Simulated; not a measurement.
# λ, α²F and ρ(T) of Au (Fm-3m), part 2 of 3

The plan: relax Au (Fm-3m), check its phonons, and, if the lattice is stable, compute its Eliashberg function and ρ(T).

DFT PBE, scalar-relativistic, plane waves, PAW.

So far. Step 3 (Rough relaxation): The largest force is now zero by symmetry and the largest stress component 0.092 GPa. Step 4 (Relaxation): The largest force is now zero by symmetry and the largest stress component 0.012 GPa, small enough for phonons. The relaxed cell has a = 4.159 Å (conventional setting).

**5. Lattice stability: q 2×2×2, k 6×6×6**

Before any scattering is computed, the phonons show whether the structure is a minimum.

input.yaml

```yaml
crystal:
  lattice:
    - [0.0, 2.0796649767, 2.0796649767]
    - [2.0796649767, 0.0, 2.0796649767]
    - [2.0796649767, 2.0796649767, 0.0]
  atoms:
    - { symbol: Au, position: [0.0, 0.0, 0.0] }
kpoints:
  mp_grid: { grid: [6, 6, 6] }
hamiltonian:
  xc: pbe
scf:
  occupations: { method: methfessel_paxton, width: 0.2 }
output:
  eigenvalues: true
phonons:
  method: dfpt
  qmesh: [2, 2, 2]
  temperatures: { t_max: 1000, t_step: 50 }
  qpath:
    path:
      - [[0.0, 0.0, 0.0], [0.5, 0.0, 0.5], [0.625, 0.25, 0.625]]
      - [[0.375, 0.375, 0.75], [0.0, 0.0, 0.0], [0.5, 0.5, 0.5], [0.5, 0.25, 0.75], [0.5, 0.0, 0.5]]
    npoints: 10
```

Started as:

```
dft run input.yaml --threads 4 --pin off --max-ram 10240MiB --backend cpu --events-out ev --progress --plain --runs-dir out
```

Numbers of over 12 decimals in the logs are rounded to 6 here.

Log:

```text
[...]
Crystal: 1 atoms, lattice volume = 17.989 Å³
Basis set: ecut = 420 eV, 339 PW (Γ), exchange–correlation on 40×40×40 points (8 copies of the dense FFT grid, shifted against one another)
Bands: 14, of which v1, the nominal top of the filled ones, is band 10 counted from 1 (9 counted from 0)
Symmetry: 48 space group operations
k-points: 16 of 216
[...]
SCF iter   1: F=—  HF=-13149.262554 eV  |F-HF|=—  |Δ(HF+E_count)|=         —  Δρ=1.54e-3  dr2=5.98e-5  ethr=1.77e-3  ⟨swp⟩=4.1  Hψ=1054  notcnv=0
[...]
SCF iter   7: F=-13149.263024 eV  HF=-13149.263024 eV  |F-HF|=3.64e-12  |Δ(HF+E_count)|=  1.64e-11  S|Δr|=    0.00e0  Δρ=5.50e-8  dr2=1.07e-13  ethr=1.00e-12  ⟨swp⟩=5.9  Hψ=858  notcnv=0
SCF 1 converged in 7 iterations: F = -13149.263024 eV  dr2 = 1.07e-13
[...]
NSCF: frozen V_eff on 16 k-points
[...]
DFPT response loops at q = (0, 0, 0) (fractional): preconditioner auto → Kerker (q_TF=auto, 2.753 Å⁻¹) (partly filled bands, converged f_vac=0.000); β = 1.00, the filter's whole step (`scf.mixing.beta` (0.50) is not read by the response loops under this deck's `scf.mixing.preconditioner`; to damp them name `kerker` or `kerker_dos`, under which they read `scf.mixing.beta`, and type it under 1.00, their step now; both keys bind the ground state too); Broyden in place of MSR1
[...]
SCF converged after 7 iterations
Stability not checked: this state was not tested for a lower state beside it, because cold or Methfessel-Paxton smearing, or corrected tetrahedra, fill the levels in a way that the test cannot read (fill_not_monotonic; see scf.lower_state_search)
Free energy (F): -13149.263024 eV
[...]
Internal energy: -13149.259731 eV  (E = F + TS)
E sigma→0 (E₀):  -13149.262201 eV
Entropy (-TS):   -0.003293 eV (-3.293 meV/atom)
Fermi energy:    19.072474 eV
[...]
--- Band table (eV; the first three rows and the last of 16) ---
  k-point 0: bands = [... 6 lower, 14.7767, 14.7767, 16.1591, 16.1591, 33.7192, 37.4110, 37.4110, 37.4110]
  k-point 1: bands = [... 6 lower, 15.0021, 15.0021, 16.1149, 16.1149, 33.0608, 34.7298, 38.2529, 38.2529]
  k-point 2: bands = [... 6 lower, 14.9183, 15.5005, 16.7218, 16.7218, 26.7488, 33.9907, 37.4399, 37.4399]
  k-point 15: bands = [... 6 lower, 15.4582, 16.4184, 17.5496, 23.2819, 23.8313, 27.1760, 28.4109, 39.5689]
--- Phonons (Γ-DFPT): 1 representative perturbation + reference (Σ response iterations 3) ---
  ASR residual: 1.264e-5 → 0.000e0 eV/Å²; symmetrization residual: 3.335e-12 eV/Å²
  ASR residual per site (eV/Å²): 1.26e-5
  Γ frequencies (cm⁻¹): 0.00 0.00 0.00
--- Phonons (arbitrary-q DFPT): 3 irreducible q on the 2×2×2 mesh ---
  q = [0.0000, 0.0000, 0.0000] (star 1, of the zone-centre solve; hermiticity 3.79e-8, symmetrization 2.64e-7): -0.00 0.00 0.00
  q = [0.0000, 0.0000, -0.5000] (star 4, 1 solved perturbation on 68 of 216 k-point pairs; hermiticity 8.04e-9, symmetrization 4.02e-9): 54.66 54.66 140.28
  q = [0.0000, -0.5000, -0.5000] (star 3, 2 solved perturbations in 76 linear systems a pass and spin channel, the states on 46 of 216 k-point pairs; hermiticity 7.52e-8, symmetrization 1.11e-7): 72.17 72.17 134.78
  sum rule: each row above includes the acoustic sum rule's correction from the zone centre's row sums; it moved no ω² by more than (0.13 cm⁻¹)²
  mesh force constants: q→R imaginary residual 0.00e0; ASR residual 1.264e-5 → 0.000e0 eV/Å²; symmetrization residual 5.329e-15 eV/Å²
  interpolated dispersion: 62 rows × 3 modes
  density of states and harmonic sums: on the 26×26×26 q-mesh, interpolated from the force constants of a 2×2×2 supercell (no non-analytic term)
  largest difference from the sums on the solved wave vectors: F 7.91e-2 eV, S 1.11e-4 and C_V 3.23e-5 eV/K
  zero-point energy: 0.015516 eV/cell   skipped modes (ω ≤ 0): 3   left out of the sums: 5.69e-5 of the cell's modes: C_V's classical limit lies that fraction below 3 k_B per atom; for a crystal, a wire or a layer, F and S can be off by more, and a phonons.interpolated_qmesh denser along its periods is the remedy for the sampling
```

Run time: 1.4 s. Hardware: 4 threads of Arm Neoverse V2, shared host; peak memory 0.35 GiB; 4.6 s of CPU time.

In the SCF lines HF is the Harris–Foulkes energy and dr2 the Hartree energy of the density residual, in eV; the loop may stop once dr2 is under the threshold and the program's other checks hold. Hψ counts applications of the Hamiltonian.

Numbers from this step:

| Item | Value |
| --- | --- |
| zero point energy | 0.01552 eV/cell |
| share of imaginary modes in the plain interpolation between solved wavevectors | 0 |
| highest frequency, solved or plainly interpolated | 140.3 cm⁻¹ |
| Debye temperature (second moment) | 165 K |

Solved on the 2×2×2 mesh alone; all other wavevectors are interpolated. Phonon branches along the path, in cm⁻¹:

| point | branch 1 | branch 2 | branch 3 |
| --- | --- | --- | --- |
| Γ | 0 | 0 | 0 |
| halfway | 55 | 55 | 98 |
| X | 72 | 72 | 135 |
| halfway | 71 | 81 | 132 |
| U | 66 | 100 | 122 |
| jump to K | 66 | 100 | 122 |
| halfway | 39 | 69 | 105 |
| Γ | 0 | 0 | 0 |
| halfway | 39 | 39 | 99 |
| L | 55 | 55 | 140 |
| halfway | 62 | 87 | 128 |
| W | 75 | 110 | 110 |
| halfway | 74 | 86 | 128 |
| X | 72 | 72 | 135 |

The phonon branches as a text plot (rows in cm⁻¹):

```
    137 |            *                          *****           *
    132 |         *** ***                      *     *        **
    126 |                *                    *       **     *
    120 |        *        *  **                         *   *
    114 |                  **  *             *           * *
    108 |       *          *                             ***
    102 |                 * *   *                       *
     96 |      *         *   **             *          *    *
     91 |               *        *                           *
     85 |    **                            *          *
     79 |              *       *                     *        *
     73 |           ****          **                     ********
     67 |        ***    ***     *                   *  **
     61 |   *   *          *              *        * **
     56 |      *            *    *              *****
     50 |    **              **     *         **
     44 |  *                   *  **     *   *
     38 |   *                   *           *
     32 |                        *         *
     26 |  *                      ****    *
     20 | *                             *
     15 | *                         **   *
      9 |                            *  *
      3 |*                            **
         Γ           X  U|K            Γ         L        W     X
```

Lowest modes at the softest wavevector of the mesh. Modes at q = (0.000, 0.000, 0.500):

| mode | frequency (cm⁻¹) |
| --- | --- |
| 1 | 54.7 |
| 2 | 54.7 |
| 3 | 140.3 |

Displacements in mode 2 (54.7 cm⁻¹), the largest set to 1, in the home cell:
```
Au1 0.00 1.00 1.00
```

Displacements in mode 3 (140.3 cm⁻¹), the largest set to 1, in the home cell:
```
Au1  1.00  1.00 -1.00
```

Among the solved wavevectors the lowest mode, translations apart, is 54.7 cm⁻¹, so these are real on this k mesh.

**6. Resistivity: q 2×2×2, k 6×6×6, scattering 12×12×12**

The cheapest meshes give a first estimate and the cost of a run.

input.yaml, as its differences from that of step 5:

```diff
@@ -24 +24,6 @@
     npoints: 10
+  electrical_resistivity:
+    mesh: [12, 12, 12]
+    temperatures: [20.0, 50.0, 80.0, 100.0, 150.0, 200.0, 273.0, 300.0, 400.0, 500.0, 600.0, 800.0]
+  superconductivity: { mesh: [12, 12, 12], eliashberg_equations: false }
+  electron_occupations: "off"
```

Log:

```text
[...]
Crystal: 1 atoms, lattice volume = 17.989 Å³
Basis set: ecut = 420 eV, 339 PW (Γ), exchange–correlation on 40×40×40 points (8 copies of the dense FFT grid, shifted against one another)
Bands: 14, of which v1, the nominal top of the filled ones, is band 10 counted from 1 (9 counted from 0)
Symmetry: 48 space group operations
k-points: 16 of 216
[...]
SCF iter   1: F=—  HF=-13149.262554 eV  |F-HF|=—  |Δ(HF+E_count)|=         —  Δρ=1.54e-3  dr2=5.98e-5  ethr=1.77e-3  ⟨swp⟩=4.1  Hψ=1054  notcnv=0
[...]
SCF iter   7: F=-13149.263024 eV  HF=-13149.263024 eV  |F-HF|=3.64e-12  |Δ(HF+E_count)|=  1.64e-11  S|Δr|=    0.00e0  Δρ=5.50e-8  dr2=1.07e-13  ethr=1.00e-12  ⟨swp⟩=5.9  Hψ=858  notcnv=0
SCF 1 converged in 7 iterations: F = -13149.263024 eV  dr2 = 1.07e-13
[...]
SCF iter   1: F=—  HF=-13149.262554 eV  |F-HF|=—  |Δ(HF+E_count)|=         —  Δρ=1.54e-3  dr2=5.98e-5  ethr=1.77e-3  ⟨swp⟩=4.1  Hψ=1054  notcnv=0
[...]
SCF iter   7: F=-13149.263024 eV  HF=-13149.263024 eV  |F-HF|=3.64e-12  |Δ(HF+E_count)|=  1.64e-11  S|Δr|=    0.00e0  Δρ=5.58e-8  dr2=1.16e-13  ethr=1.00e-12  ⟨swp⟩=2.0  Hψ=442  notcnv=0
SCF 2 converged in 7 iterations: F = -13149.263024 eV  dr2 = 1.16e-13
[...]
SCF converged after 7 iterations
[...]
Free energy (F): -13149.263024 eV
[...]
Internal energy: -13149.259731 eV  (E = F + TS)
E sigma→0 (E₀):  -13149.262201 eV
Entropy (-TS):   -0.003293 eV (-3.293 meV/atom)
Fermi energy:    19.072474 eV
[...]
--- Band table (eV; the first three rows and the last of 16) ---
  k-point 0: bands = [... 6 lower, 14.7767, 14.7767, 16.1591, 16.1591, 33.7192, 37.4110, 37.4110, 37.4110]
  k-point 1: bands = [... 6 lower, 15.0021, 15.0021, 16.1149, 16.1149, 33.0608, 34.7298, 38.2529, 38.2529]
  k-point 2: bands = [... 6 lower, 14.9183, 15.5005, 16.7218, 16.7218, 26.7488, 33.9907, 37.4399, 37.4399]
  k-point 15: bands = [... 6 lower, 15.4582, 16.4184, 17.5496, 23.2819, 23.8313, 27.1760, 28.4109, 39.5689]
[...]
ASR residual: 3.407e-5 → 0.000e0 eV/Å²; symmetrization residual: 3.335e-12 eV/Å²
  ASR residual per site (eV/Å²): 3.41e-5
  Γ frequencies (cm⁻¹): 0.00 0.00 0.00
--- Phonons (arbitrary-q DFPT): 3 irreducible q on the 2×2×2 mesh ---
[...]
interpolated dispersion: 62 rows × 3 modes
[...]
--- Electrical resistivity: potentials and phonons of a 2×2×2 supercell ---
  scattering by harmonic phonons alone, with no dipole-dipole term; scattering by other electrons, impurities, surfaces and spin disorder is left out, and so is spin–orbit coupling
  the resistivity is that of a variational response, whose dependence on the energy is improved iteratively
  at the Fermi level of each mesh (of a tensor a third of its trace):
           mesh   spin    states/(eV spin)  plasma energy (eV)         λ      λ_tr    ħω_log (meV)
       12×12×12                     0.1466              8.7099    0.1684    0.1765           9.100
          6×6×6                     0.1571              8.9588    0.1709    0.1803           8.967
          3×3×3                     0.1223              5.2558    0.3376    0.4123           7.743
  resistivity on the deck's mesh, µΩ·cm:
     T (K)       trace/3  mesh converged            xx            yy            zz    lowest order   relaxation time
     20.00     1.9453e-2              no     1.9453e-2     1.9453e-2     1.9453e-2       3.5164e-2         2.1578e-2
     50.00     2.7870e-1              no     2.7870e-1     2.7870e-1     2.7870e-1       3.1921e-1         2.6548e-1
     80.00     5.9137e-1              no     5.9137e-1     5.9137e-1     5.9137e-1       6.3758e-1         5.7190e-1
    100.00     7.9022e-1              no     7.9022e-1     7.9022e-1     7.9022e-1       8.4290e-1         7.6850e-1
    150.00      1.2655e0              no      1.2655e0      1.2655e0      1.2656e0        1.3393e0          1.2379e0
    200.00      1.7260e0              no      1.7260e0      1.7260e0      1.7260e0        1.8232e0          1.6918e0
    273.00      2.3879e0              no      2.3879e0      2.3879e0      2.3879e0        2.5206e0          2.3433e0
    300.00      2.6312e0              no      2.6312e0      2.6312e0      2.6312e0        2.7771e0          2.5826e0
    400.00      3.5291e0              no      3.5291e0      3.5291e0      3.5291e0        3.7245e0          3.4655e0
    500.00      4.4248e0              no      4.4248e0      4.4248e0      4.4248e0        4.6706e0          4.3459e0
    600.00      5.3202e0              no      5.3202e0      5.3202e0      5.3203e0        5.6175e0          5.2258e0
    800.00      7.1133e0              no      7.1133e0      7.1133e0      7.1133e0        7.5176e0          6.9866e0
  mean free path at 20 K (of a tensor a third of its trace): 5683 nm by what each carries, 4473 by the Fermi surface alone
  Hall coefficient in a weak field at 20 K (a third of the trace): -9.339e-11 m³/C (as a tensor it moves by 18.1 % between the two finest meshes); by each state's relaxation time: -9.533e-11 m³/C; by a constant relaxation time: -8.772e-11 m³/C
[...]
the resistivity times a path that all electrons share, by the Fermi surface of the deck's mesh alone (a third of the trace): 8.701e-16 Ω·m²
  not converged in the mesh (λ; λ_tr; the resistivity at 20 K by 3.29 %; the resistivity at 50 K by 2.15 %; the resistivity at 80 K by 3.05 %; the resistivity at 100 K by 3.24 %; the resistivity at 150 K by 3.42 %; the resistivity at 200 K by 3.48 %; the resistivity at 273 K by 3.51 %; the resistivity at 300 K by 3.52 %; the resistivity at 400 K by 3.55 %; the resistivity at 500 K by 3.57 %; the resistivity at 600 K  [...]
  vibrations of 8 cells: unjudged by the run; compare a larger repeat
  the changes of the potential over all sites missed a rigid shift's by 0.00 % (the site terms' by 0.25 %)
  between the force constants' wavevectors the phonons are obtained by Fourier interpolation alone: phonons.electron_occupations is off
--- Superconductivity: potentials and phonons of a 2×2×2 supercell ---
  pairing by harmonic phonons, in the closed forms alone; spin fluctuations are left out, and so is spin–orbit coupling
           mesh         λ    ħω_log (meV)  μ* declared at (meV)
       12×12×12    0.1684           9.100               10.317
          6×6×6    0.1709           8.967               10.189
          3×3×3    0.3376           7.743                8.689
  λ by the species' shares of the modes' patterns: Au 0.1684
  transition temperature on the deck's mesh (K), isotropic and anisotropic, restricted to the Fermi surface (FSR) and over the full bandwidth (FBW), and the last with the density of states resolved in a narrower window:
        μ*   McMillan   Allen–Dynes      iso. FSR      iso. FBW    aniso. FSR    aniso. FBW  narrow window
      0.08      0.000         0.000             -             -             -             -              -
      0.10      0.000         0.000             -             -             -             -              -
      0.12      0.000         0.000             -             -             -             -              -
      0.13      0.000         0.000             -             -             -             -              -
      0.14      0.000         0.000             -             -             -             -              -
      0.16          -             -             -             -             -             -              -
      0.20          -             -             -             -             -             -              -
  not judged without the Eliashberg equations: between neighbouring meshes, the two finest first, λ moves by 1.45 % and 97.63 %
  vibrations of 8 cells: unjudged by the run; compare a larger repeat
[...]
```

It took 6.9 s on 4 threads; peak memory 0.42 GiB.

Numbers from this step:

```yaml
resistivity_at_300_k: 2.631 μΩ cm
coupling_constant_lambda: 0.1684
density_of_states_at_the_fermi_level: 0.1466 states/eV a spin and cell
log_mean_phonon_energy_omega_log: 9.1 meV
transport_coupling_constant_lambda_tr: 0.1765, 0.1765, 0.1765 (xx, yy, zz)
drude_plasma_energy: 8.71, 8.71, 8.71 eV (xx, yy, zz)
resistivity_times_mean_free_path: 8.701, 8.701, 8.701 × 10⁻¹⁶ Ω m² (xx, yy, zz)
second_moment_phonon_energy_omega: 10.32 meV
coupling_lambda_by_branch: 0.0675, 0.0677, 0.0333 (branches by rank of frequency)
```

Phonon-limited, linearised Boltzmann equation on a 12x12x12 mesh. Resistivity, along x against temperature:

| temperature (K) | resistivity, along x (μΩ cm) |
| --- | --- |
| 20 | 0.0194 |
| 50 | 0.279 |
| 80 | 0.591 |
| 100 | 0.790 |
| 150 | 1.27 |
| 200 | 1.73 |
| 273 | 2.39 |
| 300 | 2.63 |
| 400 | 3.53 |
| 500 | 4.42 |
| 600 | 5.32 |
| 800 | 7.11 |

By its own test the run is not converged in the mesh. λ = 0.168 and 2.63 μΩ cm at 300 K.

**7. Electron–phonon run: q 3×3×3, k 9×9×9, scattering 16×16×16**

The next rung changes the q mesh, which sets the reach of the force constants and couplings; the k mesh of the density and its response; the scattering mesh, which samples the Fermi surface; the phonon self-energy between the q points, now taken in.

input.yaml, the sections that differ from step 6:

```yaml
kpoints:
  mp_grid: { grid: [9, 9, 9] }
phonons:
  method: dfpt
  qmesh: [3, 3, 3]
  temperatures: { t_max: 1000, t_step: 50 }
  qpath:
    path:
      - [[0.0, 0.0, 0.0], [0.5, 0.0, 0.5], [0.625, 0.25, 0.625]]
      - [[0.375, 0.375, 0.75], [0.0, 0.0, 0.0], [0.5, 0.5, 0.5], [0.5, 0.25, 0.75], [0.5, 0.0, 0.5]]
    npoints: 10
  electrical_resistivity:
    mesh: [16, 16, 16]
    temperatures: [20.0, 50.0, 80.0, 100.0, 150.0, 200.0, 273.0, 300.0, 400.0, 500.0, 600.0, 800.0]
  superconductivity: { mesh: [16, 16, 16] }
# crystal, hamiltonian, scf, output: as in step 6
```

Log:

```text
[...]
Crystal: 1 atoms, lattice volume = 17.989 Å³
Basis set: ecut = 420 eV, 339 PW (Γ), exchange–correlation on 40×40×40 points (8 copies of the dense FFT grid, shifted against one another)
Bands: 14, of which v1, the nominal top of the filled ones, is band 10 counted from 1 (9 counted from 0)
Symmetry: 48 space group operations
k-points: 35 of 729
[...]
not converged in the mesh (λ): between neighbouring meshes, the two finest first, λ moves by 4.23 % and 13.74 % and the anisotropic transition temperature over the full bandwidth at μ* = 0.13 by nothing (neither mesh has one) and nothing (neither mesh has one); converged means that the two finest part by at most 2.00 % and 5.00 %
  vibrations of 27 cells: unjudged by the run; compare a larger repeat
[...]
[key lines of the parts left out:]
SCF converged after 8 iterations
Free energy (F): -13149.351884 eV
Fermi energy:    19.368268 eV
```

Run time: 45 s. Hardware: 4 threads; peak memory 2.2 GiB.

This step gave:

* zero point energy: 0.01511 eV/cell
* highest frequency, solved or plainly interpolated: 135 cm⁻¹
* Debye temperature (second moment): 160 K
* resistivity at 300 K: 2.978 μΩ cm
* coupling constant λ: 0.199
* density of states at the Fermi level: 0.1467 states/eV a spin and cell
* log mean phonon energy ħω_log: 8.16 meV
* transport coupling constant λ_tr: 0.1985, 0.1985, 0.1985 (xx, yy, zz)
* Drude plasma energy: 8.709, 8.709, 8.709 eV (xx, yy, zz)
* resistivity times mean free path: 8.691, 8.691, 8.691 × 10⁻¹⁶ Ω m² (xx, yy, zz)
* second-moment phonon energy ħω₂: 9.673 meV
* coupling λ by branch: 0.0743, 0.0834, 0.0414 (branches by rank of frequency)

Resistivity, by row:

| T (K) | ρ_xx (μΩ cm) | ρ_yy | ρ_zz | ρ by Ziman's lowest order, mean | ρ by relaxation times, mean | within 2 % of the coarser mesh |
| --- | --- | --- | --- | --- | --- | --- |
| 20 | 0.02897 | 0.02897 | 0.02897 | 0.04774 | 0.03451 | no |
| 50 | 0.3321 | 0.3321 | 0.3321 | 0.3743 | 0.333 | no |
| 80 | 0.6815 | 0.6815 | 0.6815 | 0.7301 | 0.6901 | no |
| 100 | 0.9038 | 0.9038 | 0.9038 | 0.9594 | 0.9188 | no |
| 150 | 1.437 | 1.437 | 1.437 | 1.515 | 1.467 | no |
| 200 | 1.956 | 1.956 | 1.956 | 2.058 | 1.999 | no |
| 273 | 2.703 | 2.703 | 2.703 | 2.843 | 2.765 | no |
| 300 | 2.978 | 2.978 | 2.978 | 3.133 | 3.047 | no |
| 400 | 3.996 | 3.996 | 3.996 | 4.204 | 4.089 | yes |
| 500 | 5.015 | 5.015 | 5.015 | 5.277 | 5.131 | yes |
| 600 | 6.035 | 6.035 | 6.035 | 6.354 | 6.174 | yes |
| 800 | 8.083 | 8.083 | 8.083 | 8.523 | 8.266 | yes |

By its own test the run is not converged in the mesh. λ = 0.199 and 2.98 μΩ cm at 300 K, against 0.168 and 2.63 in the run with q 2×2×2, k 6×6×6, scattering 12×12×12 (+18.2 % and +13.2 %). N(E_F) moves by +0.1 % and the coupling-weighted phonon energy by -6.2 %; λ goes as N/ω², which would give +13.8 % if the matrix elements stayed.

(Continued in part 3 of 3.)

[Logs are printed without paths, hosts, clocks, repeated set-up lines and the standing remarks that a program may print on its own settings, such as how far it seeks lower states.]

[Hosts, paths, dates, database ids (printed as entryN), source tags and the programs' standing remarks are cut or masked in the printed files.]
